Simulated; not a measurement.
Records of electronic-structure calculations.

```
Mo2NO2 MXene bilayer (AA) in a perpendicular field
1.0
     3.14197    0.00000    0.00000
    -1.57098    2.72103    0.00000
     0.00000    0.00000   28.62000
O Mo N
4 4 2
Direct
  0.33333 0.66667 0.31447
  0.66667 0.33333 0.45934
  0.33333 0.66667 0.54066
  0.66667 0.33333 0.68553
  0.66667 0.33333 0.35072
  0.33333 0.66667 0.42352
  0.66667 0.33333 0.57648
  0.33333 0.66667 0.64928
  0.00000 0.00000 0.38708
  0.00000 0.00000 0.61292
# method: plane-wave DFT, PBE-D4, built-in PAW (and 2 further levels or steps)
# program: unnamed code
# settings of one run: cutoff 420 eV, 18×18×1 k-mesh, smearing width 0.05 eV, 2 layers, stack Mo2NO2 MXene bilayer (AA), PAW set soft 2
# cost: 11 runs, 9.6 min in all on 4 threads of Intel Xeon Platinum 8488C (Sapphire Rapids), shared host (the runs of this entry)
# notes: The program’s warnings: xc potential rough in thin density. There is no gap over 0.03 eV, with or without the field. The first relaxation ran with spin and lost its moment, and the later runs have none; other magnetic states were not tried. Spin-orbit coupling is left out, which matters for the bands of elements this heavy. The MXene’s terminations sit over the metal atoms of its far layer; the site over carbon or nitrogen, which some compounds prefer, was not run.
# gap without field: none
# work function, upper face: 6.11 eV
# equivalent conductor thickness, atoms held: 11.6 Å
# equivalent conductor thickness, atoms relaxed: 11.9 Å
```

[Logs are printed without paths, hosts, clocks, repeated set-up lines and the standing remarks that a program may print on its own settings, such as how far it seeks lower states.]

[Hosts, paths, dates, database ids (printed as entryN), source tags and the programs' standing remarks are cut or masked in the printed files.]

[Maps of the electrostatic potential energy from the program leave out the sawtooth potential of an applied field or a dipole correction, so their vacuum need not be flat; planar profiles and work functions include it.]
